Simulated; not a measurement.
# How fast states decay through Sr2AgBrO2, part 3 of 3

Wanted: the relaxed cell of Sr2AgBrO2, its band edges and its decay constants. It is built by putting Ag for Cu, Sr for Ba in the Ba2CuBrO2 structure of space group R-3m, with the volume rescaled by atomic radii. The parent structure comes from the Materials Project.

PBEsol DFT, plane waves, PAW files (the session's first sound run).

So far, gap on the k-mesh (eV): step 3 (the bulk crystal and its band edges) 2.84.

The structure was built from a prototype and need not be the compound's stable phase.

## 5. Band edges at another level

This step: PBE DFT, plane waves, PAW files.

The edges again with PBE, at the same atoms.

input.yaml reads:

```yaml
crystal:
  lattice:
    - [1.9918907688, 1.1500186716, 9.8429330129]
    - [-1.9918907688, 1.1500186716, 9.8429330129]
    - [0.0, -2.3000373431, 9.8429330129]
  atoms:
    - { symbol: Sr, position: [0.2565337409, 0.2565337409, 0.2565337409] }
    - { symbol: Sr, position: [0.7434662591, 0.7434662591, 0.7434662591] }
    - { symbol: Ag, position: [0.5, 0.5, 0.5] }
    - { symbol: Br, position: [0.0, 0.0, 0.0] }
    - { symbol: O, position: [0.5681888816, 0.5681888816, 0.5681888816] }
    - { symbol: O, position: [0.4318111184, 0.4318111184, 0.4318111184] }
kpoints:
  mp_grid: { grid: [6, 6, 6] }
  band_path: { path: [VBM, CBM], npoints: 30 }
scf:
  occupations: { method: fixed }
hamiltonian:
  xc: pbe
output:
  eigenvalues: true
```

The run is started by

```sh
$ dft run input.yaml --threads 2 --pin off --max-ram 4096MiB --backend cpu --events-out ev --progress --plain --runs-dir out
```

Numbers of over 12 decimals in the logs are rounded to 6 here.

What it wrote:

```text
[...]
Crystal: 6 atoms, lattice volume = 135.284 Å³
Basis set: ecut = 420 eV, 2667 PW (Γ), FFT grids on a1−a3, a2−a3, a3
Bands: 35, of which v1, the nominal top of the filled ones, is band 29 counted from 1 (28 counted from 0)
Symmetry: 12 space group operations
[...]
k-points: 32 of 216
[...]
SCF iter   1: F=—  HF=-18604.034516 eV  |F-HF|=—  |Δ(HF+E_count)|=         —  Δρ=1.79e-3  dr2=5.86e-3  ethr=1.77e-3  ⟨swp⟩=5.6  Hψ=4482  notcnv=0  defer=109
[...]
SCF iter   7: F=-18604.040673 eV  HF=-18604.040672 eV  |F-HF|=1.08e-7  |Δ(HF+E_count)|=   2.41e-7  Δρ=7.38e-6  dr2=6.74e-8  ethr=1.72e-10  ⟨swp⟩=11.5  Hψ=5277  notcnv=0
SCF 1 converged in 7 iterations: F = -18604.040673 eV  dr2 = 6.74e-8
[...]
SCF converged after 7 iterations
Free energy (F): -18604.040673 eV
[...]
Internal energy: -18604.040673 eV  (E = F + TS)
E sigma→0 (E₀):  -18604.040673 eV
Fermi energy:    6.291291 eV
[...]
--- Band table (eV; the first three rows and the last of 32) ---
  k-point 0: bands = [... 25 lower, 5.1542, 5.1542, 5.8137, 5.8137, 9.2351, 11.0598, 11.7340, 12.3517, ... 2 higher]
  k-point 1: bands = [... 25 lower, 4.8907, 5.0968, 5.8974, 5.9262, 9.5889, 11.5547, 11.8978, 12.1934, ... 2 higher]
  k-point 2: bands = [... 25 lower, 5.1509, 5.4559, 6.0143, 6.1651, 9.7078, 11.5435, 11.7179, 12.3382, ... 2 higher]
  k-point 31: bands = [... 25 lower, 4.7295, 4.7295, 5.9410, 5.9410, 9.8810, 10.2932, 11.1848, 12.8791, ... 2 higher]
```

Elapsed: 15 s, on 2 threads of Arm Neoverse V2, shared host; peak memory 0.43 GiB.

This step gave:

| Property | Result |
| --- | --- |
| free energy | -18604.0407 eV |
| Fermi energy | 6.291 eV |
| gap on the k-mesh | 2.944 eV |
| gap on path | 2.944 eV, by band count; negative where bands overlap |
| direct gap on path | 3.098 eV |

The electronic bands at the labelled points (eV, zero at the Fermi level (highest filled level under fixed occupations); v1 is the highest filled band, c1 the lowest empty one):

```
  point     v4     v3     v2     v1    c1    c2    c3    c4
    VBM  -1.06  -0.46  -0.10   0.00  3.10  5.09  5.50  5.70
halfway  -1.19  -1.18  -0.34  -0.25  3.46  5.37  5.56  5.94
    CBM  -1.14  -1.14  -0.48  -0.48  2.94  4.77  5.44  6.06
```

The searched edges give 2.94 eV, as on the mesh.

For the gap on the k-mesh, step 3 gave 2.84 eV; this run, with PBE, gives 2.94 eV.

## 6. Complex bands at another level

This step: PBE DFT, plane waves, PAW files; complex bands by layer matching along the plane's normal.

The complex bands at that level, over its own gap, at (0, 0) and (-0.5, 0).

input.yaml reads:

```yaml
crystal:
  lattice:
    - [3.983781538, 0.0, 0.0]
    - [1.991890769, 3.450056015, 0.0]
    - [1.991890769, 1.150018672, 9.842933013]
  atoms:
    - { symbol: Sr, position: [0.7434662591, 0.7434662591, 0.7696012227] }
    - { symbol: Sr, position: [0.2565337409, 0.2565337409, 0.2303987773] }
    - { symbol: Ag, position: [0.5, 0.5, 0.5] }
    - { symbol: Br, position: [0.0, 0.0, 0.0] }
    - { symbol: O, position: [0.4318111184, 0.4318111184, 0.7045666448] }
    - { symbol: O, position: [0.5681888816, 0.5681888816, 0.2954333552] }
kpoints:
  mp_grid: { grid: [8, 8, 8] }
scf:
  occupations: { method: fixed }
hamiltonian:
  xc: pbe
output:
  eigenvalues: true
  transmission:
    leads: [[0, 0]]
    kpoints: [[0.0, 0.0], [-0.5, 0.0]]
    e_range: [-1.0, 3.94]
    de: 0.1
```

What it wrote:

```text
[...]
Crystal: 6 atoms, lattice volume = 135.284 Å³
Basis set: ecut = 420 eV, 2667 PW (Γ)
Bands: 35, of which v1, the nominal top of the filled ones, is band 29 counted from 1 (28 counted from 0)
Symmetry: 12 space group operations
[...]
k-points: 65 of 512
[...]
SCF iter   1: F=—  HF=-18604.035242 eV  |F-HF|=—  |Δ(HF+E_count)|=         —  Δρ=1.79e-3  dr2=5.83e-3  ethr=1.77e-3  ⟨swp⟩=5.8  Hψ=9139  notcnv=0  defer=230
[...]
SCF iter   7: F=-18604.040878 eV  HF=-18604.040878 eV  |F-HF|=1.07e-7  |Δ(HF+E_count)|=   2.50e-7  Δρ=7.32e-6  dr2=6.66e-8  ethr=1.72e-10  ⟨swp⟩=11.5  Hψ=11074  notcnv=0
SCF 1 converged in 7 iterations: F = -18604.040878 eV  dr2 = 6.66e-8
[...]
transmission: 18 of 36 steps passed
transmission: 36 of 36 steps passed
SCF converged after 7 iterations
Free energy (F): -18604.040878 eV
[...]
Internal energy: -18604.040878 eV  (E = F + TS)
E sigma→0 (E₀):  -18604.040878 eV
Fermi energy:    6.291265 eV
[...]
--- Band table (eV; the first three rows and the last of 65) ---
  k-point 0: bands = [... 25 lower, 5.1541, 5.1541, 5.8137, 5.8137, 9.2350, 11.0597, 11.7340, 12.3516, ... 2 higher]
  k-point 1: bands = [... 25 lower, 5.1112, 5.1112, 5.8365, 5.8365, 9.2934, 11.0212, 11.5198, 12.5761, ... 2 higher]
  k-point 2: bands = [... 25 lower, 5.0036, 5.0036, 5.8844, 5.8844, 9.4584, 10.8387, 11.2819, 12.8537, ... 2 higher]
  k-point 64: bands = [... 25 lower, 5.0830, 6.0010, 6.1911, 6.2354, 10.0546, 10.8207, 11.6329, 12.2586, ... 2 higher]
--- Transmission ---
  basis      : 121 plane waves across, 18 finite elements along
  points     : 2, as listed
[...]
channels       : 0.000000e0 a spin
[...]
slowest decay  : 0.3275 /Å at (0.0000, 0.0000)
```

Elapsed: 25 s, on 2 threads; peak memory 0.51 GiB.

Numbers from this step:

```yaml
free_energy: -18604.0409 eV
level_to_which_the_leads_are_filled: 1.472 eV from the Fermi level
decay_constant_at_the_filling_level_zone_centre: 0.3275 Å⁻¹
decay_constant_at_the_filling_level_slowest_listed_point: 0.3275 Å⁻¹
```

K parallel (0, 0); values up to 1.5 1/Å, a degenerate pair printed once or twice; energies at which all values exceed this have no row. Table of Im kz of the slowest decaying states by energy, zero at the highest filled level on the SCF mesh:

```
energy (eV)  decay 1 (Å⁻¹)  decay 2 (Å⁻¹)  decay 3 (Å⁻¹)  decay 4 (Å⁻¹)
      -1.00          0.126          0.249          0.773           1.11
      -0.80          0.164          0.280          0.781           1.11
      -0.50         0.0713          0.313          0.789           1.11
      -0.30          0.137          0.329          0.791           1.10
       0.00          0.319          0.345          0.793           1.07
       0.20          0.351          0.381          0.793           1.05
       0.50          0.356          0.447          0.791           1.02
       0.70          0.356          0.481          0.790           1.00
       1.00          0.350          0.522          0.786          0.970
       1.20          0.343          0.544          0.784          0.949
       1.40          0.334          0.563          0.781          0.928
       1.70          0.313          0.587          0.776          0.895
       1.90          0.295          0.601          0.773          0.872
       2.20          0.259          0.617          0.768          0.837
       2.40          0.227          0.626          0.764          0.812
       2.70          0.157          0.636          0.758          0.774
       2.90         0.0681          0.641          0.747          0.754
       3.20          0.646          0.704          0.747          0.938
       3.40          0.648          0.674          0.743          0.925
       3.70         0.0413          0.624          0.647          0.735
       3.90         0.0389          0.587          0.645          0.729
```

K parallel (-0.5, 0); values up to 1.5 1/Å, a degenerate pair printed once or twice; energies at which all values exceed this have no row. Table of Im kz of the slowest decaying states by energy, zero at the highest filled level on the SCF mesh:

```
energy (eV)  decay 1 (Å⁻¹)  decay 2 (Å⁻¹)  decay 3 (Å⁻¹)  decay 4 (Å⁻¹)
      -1.00          0.208          0.234          0.263          0.829
      -0.80          0.226          0.286          0.392          0.827
      -0.50          0.274          0.466          0.826           1.23
      -0.30          0.211          0.275          0.470          0.832
       0.00         0.0592          0.217          0.443          0.906
       0.20          0.319          0.536          0.540          0.897
       0.50          0.394          0.635          0.638          0.686
       0.70          0.427          0.586          0.652          0.752
       1.00          0.462          0.549          0.649          0.832
       1.20          0.479          0.534          0.640          0.876
       1.40          0.490          0.523          0.629          0.914
       1.70          0.495          0.508          0.611          0.946
       1.90          0.490          0.500          0.601          0.927
       2.20          0.464          0.487          0.593          0.893
       2.40          0.435          0.478          0.590          0.870
       2.70          0.366          0.465          0.588          0.838
       2.90          0.289          0.456          0.587          0.817
       3.20          0.138          0.443          0.583          0.785
       3.40          0.258          0.436          0.580          0.763
       3.70          0.295          0.427          0.574          0.730
       3.90          0.294          0.423          0.568          0.708
```

At the listed wavevectors the last open channel is at -0.40 eV and the next at +3.00 eV on the grid, wider than the gap, since narrow bands can fall between grid energies. At +1.50 eV, the grid energy nearest the filling level (the middle of the gap on the SCF mesh), the slowest state at the listed wavevectors decays with κ = 0.328 Å⁻¹, its amplitude falling by e over 3.1 Å; the first such run, plane (001), gave 0.324 Å⁻¹ over as many of its listed wavevectors.

## 7. A repeat with changed settings

This step: PBEsol DFT, plane waves, PAW files; complex bands by layer matching along the plane's normal; changed: output.transmission.e_range = [-0.5, 0.5], output.transmission.de = 0.035.

This run repeats an earlier one, its twin (the complex run, plane (001)), with two settings changed (output.transmission.e_range, output.transmission.de; files written aside). It is meant to test what the energy window and step decide. Where the input is shown as a difference, that is against the step before, not the twin.

input.yaml, as its differences from that of step 6:

```diff
@@ -17,3 +17,3 @@
 hamiltonian:
-  xc: pbe
+  xc: pbesol
 output:
@@ -22,4 +22,4 @@
     leads: [[0, 0]]
-    kpoints: [[0.0, 0.0], [-0.5, 0.0]]
-    e_range: [-1.0, 3.94]
-    de: 0.1
+    kpoints: [[0.0, 0.0], [-0.5, 0.0], [0.5, 0.0]]
+    e_range: [-0.5, 0.5]
+    de: 0.035
```

What it wrote:

```text
[...]
Crystal: 6 atoms, lattice volume = 135.284 Å³
Basis set: ecut = 420 eV, 2667 PW (Γ)
Bands: 35, of which v1, the nominal top of the filled ones, is band 29 counted from 1 (28 counted from 0)
Symmetry: 12 space group operations
[...]
k-points: 65 of 512
[...]
SCF iter   1: F=—  HF=-18371.816723 eV  |F-HF|=—  |Δ(HF+E_count)|=         —  Δρ=9.31e-3  dr2=1.06e-1  ethr=1.77e-3  ⟨swp⟩=5.8  Hψ=9231  notcnv=0  defer=234
[...]
SCF iter   8: F=-18371.796428 eV  HF=-18371.796428 eV  |F-HF|=6.53e-9  |Δ(HF+E_count)|=   1.08e-7  Δρ=1.85e-6  dr2=6.68e-9  ethr=1.72e-10  ⟨swp⟩=12.8  Hψ=10412  notcnv=0
SCF 1 converged in 8 iterations: F = -18371.796428 eV  dr2 = 6.68e-9
[...]
transmission: 17 of 51 steps passed
transmission: 34 of 51 steps passed
transmission: 51 of 51 steps passed
SCF converged after 8 iterations
Free energy (F): -18371.796428 eV
[...]
Internal energy: -18371.796428 eV  (E = F + TS)
E sigma→0 (E₀):  -18371.796428 eV
Fermi energy:    6.143005 eV
[...]
--- Band table (eV; the first three rows and the last of 65) ---
  k-point 0: bands = [... 25 lower, 5.0162, 5.0162, 5.6589, 5.6589, 8.9848, 10.7815, 11.4425, 12.0969, ... 2 higher]
  k-point 1: bands = [... 25 lower, 4.9716, 4.9716, 5.6831, 5.6831, 9.0443, 10.7428, 11.2379, 12.3135, ... 2 higher]
  k-point 2: bands = [... 25 lower, 4.8611, 4.8611, 5.7336, 5.7336, 9.2132, 10.5593, 11.0052, 12.5993, ... 2 higher]
  k-point 64: bands = [... 25 lower, 4.9103, 5.8404, 6.0357, 6.0846, 9.8362, 10.5906, 11.3789, 12.0118, ... 2 higher]
--- Transmission ---
  basis      : 121 plane waves across, 17 finite elements along
  points     : 3, as listed
[...]
channels       : 0.000000e0 a spin
[...]
slowest decay  : 0.3507 /Å at (0.0000, 0.0000)
```

Elapsed: 23 s, on 2 threads; peak memory 0.51 GiB; 35 s of CPU time.

This step gave:

- free energy: -18371.7964 eV
- Fermi energy: 6.143 eV
- gap on the k-mesh: 2.842 eV
- level to which the leads are filled: 1.421 eV from the Fermi level

K parallel (0, 0); values up to 1.5 1/Å, a degenerate pair printed once or twice; energies at which all values exceed this have no row. The Im kz of the slowest decaying states by energy, zero at the highest filled level on the SCF mesh:

```
energy (eV)  decay 1 (Å⁻¹)  decay 2 (Å⁻¹)  decay 3 (Å⁻¹)  decay 4 (Å⁻¹)
     -0.500         0.0585          0.312          0.779           1.10
     -0.430          0.317          0.780           1.10           1.10
     -0.360          0.322          0.781           1.09           1.10
     -0.290          0.146          0.327          0.781           1.08
     -0.220          0.207          0.331          0.782           1.08
     -0.150          0.250          0.335          0.782           1.07
     -0.080          0.283          0.338          0.782           1.06
     -0.010          0.311          0.341          0.782           1.06
      0.060          0.336          0.343          0.782           1.05
      0.130          0.346          0.357          0.782           1.04
      0.200          0.347          0.377          0.782           1.04
      0.270          0.349          0.394          0.781           1.03
      0.340          0.350          0.410          0.781           1.02
      0.410          0.350          0.425          0.780           1.02
      0.480          0.351          0.439          0.780           1.01
```

K parallel (-0.5, 0); values up to 1.5 1/Å, a degenerate pair printed once or twice; energies at which all values exceed this have no row. The Im kz of the slowest decaying states by energy, zero at the highest filled level on the SCF mesh:

```
energy (eV)  decay 1 (Å⁻¹)  decay 2 (Å⁻¹)  decay 3 (Å⁻¹)  decay 4 (Å⁻¹)
     -0.500          0.268          0.464          0.816           1.23
     -0.430          0.145          0.253          0.470          0.818
     -0.360          0.230          0.231          0.471          0.820
     -0.290          0.194          0.287          0.467          0.823
     -0.220          0.123          0.331          0.456          0.829
     -0.150          0.370          0.432          0.838           1.18
     -0.080          0.128          0.382          0.405          0.855
     -0.010          0.140          0.210          0.438          0.889
      0.060          0.256          0.393          0.471          0.986
      0.130          0.289          0.482          0.503          0.967
      0.200          0.315          0.534          0.538          0.872
      0.270          0.337          0.564          0.582          0.774
      0.340          0.355          0.591          0.618          0.714
      0.410          0.371          0.611          0.649          0.670
      0.480          0.385          0.626          0.638          0.677
```

K parallel (0.5, 0); values up to 1.5 1/Å, a degenerate pair printed once or twice; energies at which all values exceed this have no row. Im kz of the slowest decaying states against energy, zero at the highest filled level on the SCF mesh:

```
energy (eV)  decay 1 (Å⁻¹)  decay 2 (Å⁻¹)  decay 3 (Å⁻¹)  decay 4 (Å⁻¹)
     -0.500          0.268          0.464          0.816           1.23
     -0.465         0.0417          0.261          0.468          0.817
     -0.430          0.145          0.253          0.470          0.818
     -0.395          0.195          0.243          0.471          0.818
     -0.360          0.230          0.231          0.471          0.820
     -0.290          0.194          0.287          0.467          0.823
     -0.255          0.166          0.310          0.462          0.826
     -0.220          0.123          0.331          0.456          0.829
     -0.185          0.351          0.446          0.833           1.19
     -0.150          0.370          0.432          0.838           1.18
     -0.115          0.388          0.413          0.846           1.17
     -0.080          0.128          0.382          0.405          0.855
     -0.045          0.177          0.327          0.422          0.869
     -0.010          0.140          0.210          0.438          0.889
      0.025          0.235          0.304          0.455          0.928
      0.060          0.256          0.393          0.471          0.986
      0.095          0.274          0.444          0.487          0.976
      0.130          0.289          0.482          0.503          0.967
      0.165          0.303          0.513          0.519          0.958
      0.200          0.315          0.534          0.538          0.872
      0.235          0.326          0.550          0.561          0.814
      0.270          0.337          0.564          0.582          0.774
      0.340          0.355          0.591          0.618          0.714
      0.375          0.363          0.602          0.634          0.690
      0.410          0.371          0.611          0.649          0.670
      0.445          0.378          0.619          0.653          0.663
      0.480          0.385          0.626          0.638          0.677
```

## 8. Outcome

| Item | Value |
| --- | --- |
| band gap | 2.84 eV |
| least decay constant at mid-gap, normal to (001) | 0.324 Å⁻¹ |
| least decay constant, PBE | 0.328 Å⁻¹ |

With PBEsol, the slowest decay at the wavevectors tried is κ = 0.324 Å⁻¹, normal to (001). Through such a film the transmission near mid-gap falls as exp(−2κd), a factor of ten every 3.6 Å. A free electron under a barrier of half the gap would need a mass of 0.28 mₑ to decay at this rate. With PBE the gap goes from 2.84 to 2.94 eV and the decay constant, over the first 2 listed wavevectors, from 0.324 to 0.328 Å⁻¹. The compound is made up by substitution; its stability against other phases and against distortions of the cell's symmetry was not tested. A semilocal functional narrows gaps, so real decay constants are likely larger.

[Logs are printed without paths, hosts, clocks, repeated set-up lines and the standing remarks that a program may print on its own settings, such as how far it seeks lower states.]

[Hosts, paths, dates, database ids (printed as entryN), source tags and the programs' standing remarks are cut or masked in the printed files.]

[New means built here by substitution; the compound itself may be known and measured.]
